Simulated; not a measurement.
# (KCl)2(NaI)1 [001] superlattice, started as rocksalt type, mode at Γ of 49.5i cm⁻¹, pattern of space group no. 107: energy from the parent against largest atomic shift, fitted and tested on a withheld row

System: (KCl)2(NaI)1 [001] superlattice, started as rocksalt type, mode at Γ of 49.5i cm⁻¹, pattern of space group no. 107, 2 Cl, 1 I, 2 K and 1 Na in the cell. Cell as run: a = 4.526, b = 4.526, c = 10.346 Å, angles 102.6, 77.4, 90.0°, 6 atoms. From the study “(KCl)2(NaI)1 [001] superlattice, started as rocksalt type: following an unstable mode”.

Method: DFT PBE, scalar-relativistic, plane waves, PAW. Settings shared by all rows: cutoff 420 eV. How so shallow a well moves with the k mesh was not tested. Each path keeps the symmetry of its pattern, so a lower phase may lie along a pattern not tried. Spin-orbit coupling is left out, which can matter for the heavy elements here. The starting cell was built on a prototype and not taken from a measurement, so the phase need not exist.

Results; the value marked ? is withheld:

| largest atomic shift (Å) | energy from the parent (meV/atom) |
| --- | --- |
| 0 | 0.00 |
| 0.04 | -0.04 |
| 0.08 | -0.14 |
| 0.14 | -0.37 |
| 0.22 | ? |
| 0.32 | -0.28 |
| 0.45 | 3.86 |
| 0.6 | 21.39 |

Q: Fit the rows given and predict the energy from the parent at largest atomic shift = 0.22 Å.

**Law.** Measured from the parent, where it is zero, the energy is expanded in even powers of the amplitude, as for a mode whose two signs are alike. In symbols, E = c2 u² + c4 u⁴ + c6 u⁶, with energy from the parent in meV/atom.

**Fit.** Least squares on 6 rows gives c2 = -22.0536, c4 = 173.205 and c6 = 147.501.

| largest atomic shift (Å) | computed | fit | computed − fit |
| --- | --- | --- | --- |
| 0.04 | -0.04 | -0.035 | -0.005 |
| 0.08 | -0.14 | -0.134 | -0.006 |
| 0.14 | -0.37 | -0.365 | -0.005 |
| 0.32 | -0.28 | -0.284 | 0.004 |
| 0.45 | 3.86 | 3.861 | -0.001 |
| 0.6 | 21.39 | 21.390 | 0.000 |

The quadratic term is negative, so the parent is unstable along this mode; the fit's minimum lies at u = 0.243 Å, 0.668 meV/atom down.

**Prediction.** At largest atomic shift = 0.22 Å the law predicts -0.645 meV/atom. The computed value is -0.65 meV/atom, within one unit of its last digit of the prediction. The row lies between fitted rows, so this is an interpolation. The miss is of the size of the rounding of the printed values.

Measured cost of this study's runs, whether or not they are used above (PBE, K2NaICl2, 6 atoms, k-mesh 4×4×4, cutoff 420 eV), all on 8 threads of Intel Xeon Platinum 8488C (Sapphire Rapids), shared host:

| run | runs | wall time |
| --- | --- | --- |
| SCF | 10 | 0.67 to 1.8 s each |
| cell relaxation | 2 | 4.2 to 4.4 s each |
| DFPT phonons and Raman tensors | 1 | 3.7 min |

[Hosts, paths, dates, database ids (printed as entryN), source tags and the programs' standing remarks are cut or masked in the printed files.]
